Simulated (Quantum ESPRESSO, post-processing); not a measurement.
# 2H-WTe2, layer by layer, part 2 of 2

Aim: screening, gap and ionisation potential of 2H-WTe2 against the number of layers.

Quantum ESPRESSO 7.5; plane-wave DFT, PBE, GBRV ultrasoft pseudopotentials.

So far. Step 12 (Bands along a path, 1 layer: spin-orbit coupling): Along this path the valence top lies at K and the conduction bottom at K. Step 13 (Variable-cell relaxation, 2 layers):  The last row is no step: it is a fresh SCF in the final cell with a new plane-wave basis, +2 meV from the row before.

## (16) SCF with pw.x, 2 layers: field 0.1 V/Å

The input, n2.f1.in:

```
&control
  prefix = 'n2.f1'
  outdir = './out'
  pseudo_dir = './pseudo'
  calculation = 'scf'
  tprnfor = .true.
  tefield = .true.
  dipfield = .true.
/
&system
  ibrav = 0
  nat = 6
  ntyp = 2
  ecutwfc = 40
  ecutrho = 200
  occupations = 'smearing'
  smearing = 'fd'
  degauss = 0.004
  edir = 3
  emaxpos = 0.97
  eopreg = 0.04
  eamp = 0.00194469
  nbnd = 30
/
&electrons
  conv_thr = 1e-09
  mixing_beta = 0.4
  electron_maxstep = 120
  mixing_mode = 'plain'
  startingpot = 'file'
/
ATOMIC_SPECIES
  Te  127.6000  te_pbe_v1.uspp.F.UPF
  W   183.8400  w_pbe_v1.2.uspp.F.UPF
CELL_PARAMETERS angstrom
  3.52056599500000 0.00000000000000 0.00000000000000
  -1.76028299700000 3.04889958700000 0.00000000000000
  0.00000000000000 0.00000000000000 28.26726368800000
ATOMIC_POSITIONS crystal
  Te  0.333333333300 0.666666666700 0.313151974100
  W   0.000000000000 0.000000000000 0.377809298000
  Te  0.333333333300 0.666666666700 0.442534622600
  Te  0.000000000000 0.000000000000 0.557465377400
  W   0.333333333300 0.666666666700 0.622190702000
  Te  0.000000000000 0.000000000000 0.686848025900
K_POINTS automatic
  12 12 1 0 0 0
```

Launch:

```bash
cp -r out/n2.f0.save out/n2.f1.save
OMP_NUM_THREADS=1 mpirun -n 8 pw.x -nk 8 -in n2.f1.in > n2.f1.out
```

Run time: 2.9 min. Hardware: 8 MPI ranks of Arm Neoverse V1, shared host; peak memory 1.8 GiB; 23 min of CPU time.

Numbers from this step:

| Item | Value |
| --- | --- |
| free energy | -5772.6136 eV |
| Fermi energy | 3.381 eV |
| dipole along the normal | 0.07510 e·Å |
| valence top, on the run's zero | 2.922 eV |
| conduction bottom, on the run's zero | 3.928 eV |
| gap by band count | 1.006 eV |

## (17) Potential by pp.x, 2 layers

The input, n2.f1.pot.in:

```
&inputpp
  prefix = 'n2.f1'
  outdir = './out'
  filplot = 'n2.f1.pot.dat'
  plot_num = 11
/
```

Launch:

```bash
OMP_NUM_THREADS=1 mpirun -n 8 pp.x -in n2.f1.pot.in > n2.f1.pot.out
```

Run time: 1.1 s. Hardware: 8 MPI ranks; peak memory 0.11 GiB.

Numbers from this step:

| Property | Result |
| --- | --- |
| slope of the potential above | 0.1001 eV/Å |
| upper vacuum line continued to the top atoms, over the valence top | 4.433 eV |
| slope of the potential below | 0.09989 eV/Å |
| lower vacuum line continued to the bottom atoms, over the valence top | 4.642 eV |

The slope in the vacuum is 0.100 eV/Å for an applied 0.10 V/Å, as it should be.

## (18) Bands along a path, 2 layers: no field

n2.f0.bands.in, as its differences from the input of step 16:

```diff
@@ -1,7 +1,6 @@
 &control
-  prefix = 'n2.f1'
+  prefix = 'n2.f0.bands'
   outdir = './out'
   pseudo_dir = './pseudo'
-  calculation = 'scf'
-  tprnfor = .true.
+  calculation = 'bands'
   tefield = .true.
@@ -21,3 +20,3 @@
   eopreg = 0.04
-  eamp = 0.00194469
+  eamp = 0.0
   nbnd = 30
@@ -25,7 +24,6 @@
 &electrons
-  conv_thr = 1e-09
+  conv_thr = 1e-07
   mixing_beta = 0.4
   electron_maxstep = 120
-  mixing_mode = 'plain'
-  startingpot = 'file'
+  mixing_mode = 'local-TF'
 /
@@ -45,3 +43,7 @@
   Te  0.000000000000 0.000000000000 0.686848025900
-K_POINTS automatic
-  12 12 1 0 0 0
+K_POINTS crystal_b
+4
+  0.0000000000 0.0000000000 0.0000000000 12
+  0.5000000000 0.0000000000 0.0000000000 12
+  0.3333333333 0.3333333333 0.0000000000 12
+  0.0000000000 0.0000000000 0.0000000000 1
```

Launch:

```bash
cp -r out/n2.f0.save out/n2.f0.bands.save
cp out/n2.f0.xml out/n2.f0.bands.xml
OMP_NUM_THREADS=1 mpirun -n 8 pw.x -nk 8 -in n2.f0.bands.in > n2.f0.bands.out
```

Run time: 39 s. Hardware: 8 MPI ranks; peak memory 0.92 GiB.

Read from the output:

| Property | Result |
| --- | --- |
| dipole along the normal | -6.25e-5 e·Å |
| valence top, on the run's zero | 2.902 eV |
| conduction bottom, on the run's zero | 3.837 eV |
| gap by band count | 0.9345 eV |

Band numbers count within the set of bands kept for display. The electronic bands at the labelled points (eV, zero at the highest filled level of the SCF mesh; v1 is the highest filled band, c1 the lowest empty one):

```tsv
point	v4	v3	v2	v1	c1	c2	c3	c4
Γ	-0.92	-0.92	-0.84	-0.03	2.95	2.95	3.04	3.04
halfway	-1.22	-1.17	-1.06	-0.95	1.36	1.68	2.04	2.24
M	-1.16	-1.09	-0.67	-0.48	1.74	1.77	1.87	2.09
halfway	-2.09	-1.91	-0.51	-0.30	1.56	1.62	2.01	2.24
K	-2.06	-2.06	-0.19	0.00	1.11	1.11	1.47	2.15
halfway	-1.29	-1.16	-0.73	-0.65	1.02	1.43	1.81	1.94
Γ	-0.92	-0.92	-0.84	-0.03	2.95	2.95	3.04	3.04
```

Along this path the valence top lies at K and the conduction bottom between K and Γ. The valence levels at K and Γ lie only 0.03 eV apart, so strain, functional or spin-orbit coupling can change their order; in real monolayers of this family spin-orbit coupling lifts K.

## (19) Polarisability from the dipole between 0 and 0.1 V/A, 2 layers

This step gave:

- polarisability a cell: 10.82 Å³
- sheet polarisability 4πα/A: 12.67 Å

Change of the potential energy, second field less first against z:

```tsv
z (Å)	change of the potential energy, second field less first (eV)
0	-0.387
1	-0.677
2	-0.577
3	-0.477
4	-0.377
5	-0.277
6	-0.179
7	-0.0912
8	-0.0430
9	-0.0324
10	-0.0316
11	-0.0267
12	-0.0251
13	-0.0205
14	-0.00207
15	0.0206
16	0.0278
17	0.0289
18	0.0339
19	0.0356
20	0.0429
21	0.0781
22	0.160
23	0.257
24	0.356
25	0.456
26	0.556
27	0.656
28	-0.0448
```

## (20) The series side by side

All levels:

```tsv
level	sheet polarisability (Å)	gap without a field (eV)	vacuum over the valence top of the mesh (eV)	CPU time (s)
1 layer	6.328	1.166	4.603	499.3
2 layers	12.67	0.9345	4.542	2381
```

## (21) A check by hand

From 1 to 2 layers, over the growth of the distance between the outermost mean planes: (12.672 − 6.328) Å / 6.907 Å = 0.919 = 1 − 1/ε, so ε = 12.3.

## (22) Results

- 4πα/A of 1 layer: 6.33 Å
- gap along the path, 1 layer: 1.17 eV
- Kohn-Sham ionisation potential, 1 layer: 4.60 eV
- 4πα/A of 2 layers: 12.67 Å
- gap along the path, 2 layers: 0.93 eV
- Kohn-Sham ionisation potential, 2 layers: 4.54 eV

The sheet polarisability 4πα/A grows as 6.33 and 12.67 Å for 1 and 2 layers (PBE, GBRV ultrasoft). The last layer adds 6.91 Å between the outermost mean planes and 6.34 Å of 4πα/A; 1 − 1/ε = 0.919 gives ε = 12.3 along the normal for the stacked crystal at this spacing. The gap runs 1.17 and 0.93 eV. Relaxed under PBE-D3(BJ), the lattice constant goes from 3.523 to 3.521 Å. For one layer the induced dipoles at +0.1 and −0.1 V/Å differ in size by 0.4 %. With spin-orbit coupling (other, fully relativistic files) the single layer's gap along the path is 0.85 eV against 1.17 eV. The nearest atoms of neighbouring layers lie 3.83 Å apart. With 1 − 1/ε so near one, ε is touchy: 0.1 Å more spacing would give ε = 10.6. On the path the edges lie as follows: K to K for 1 and K to between K and Γ for 2 (valence top to conduction bottom, by number of layers). One stacking was chosen. The ions are clamped in the field. Semilocal gaps are too small and shrink less with thickness than quasiparticle gaps, which also feel the screening by neighbours.

[Logs are printed without paths, hosts, clocks, repeated set-up lines and the standing remarks that a program may print on its own settings, such as how far it seeks lower states.]

[Hosts, paths, dates, database ids (printed as entryN), source tags and the programs' standing remarks are cut or masked in the printed files.]

[Maps of the electrostatic potential energy from the unnamed code leave out the sawtooth potential of an applied field or a dipole correction, so their vacuum need not be flat; planar profiles and work functions include it.]
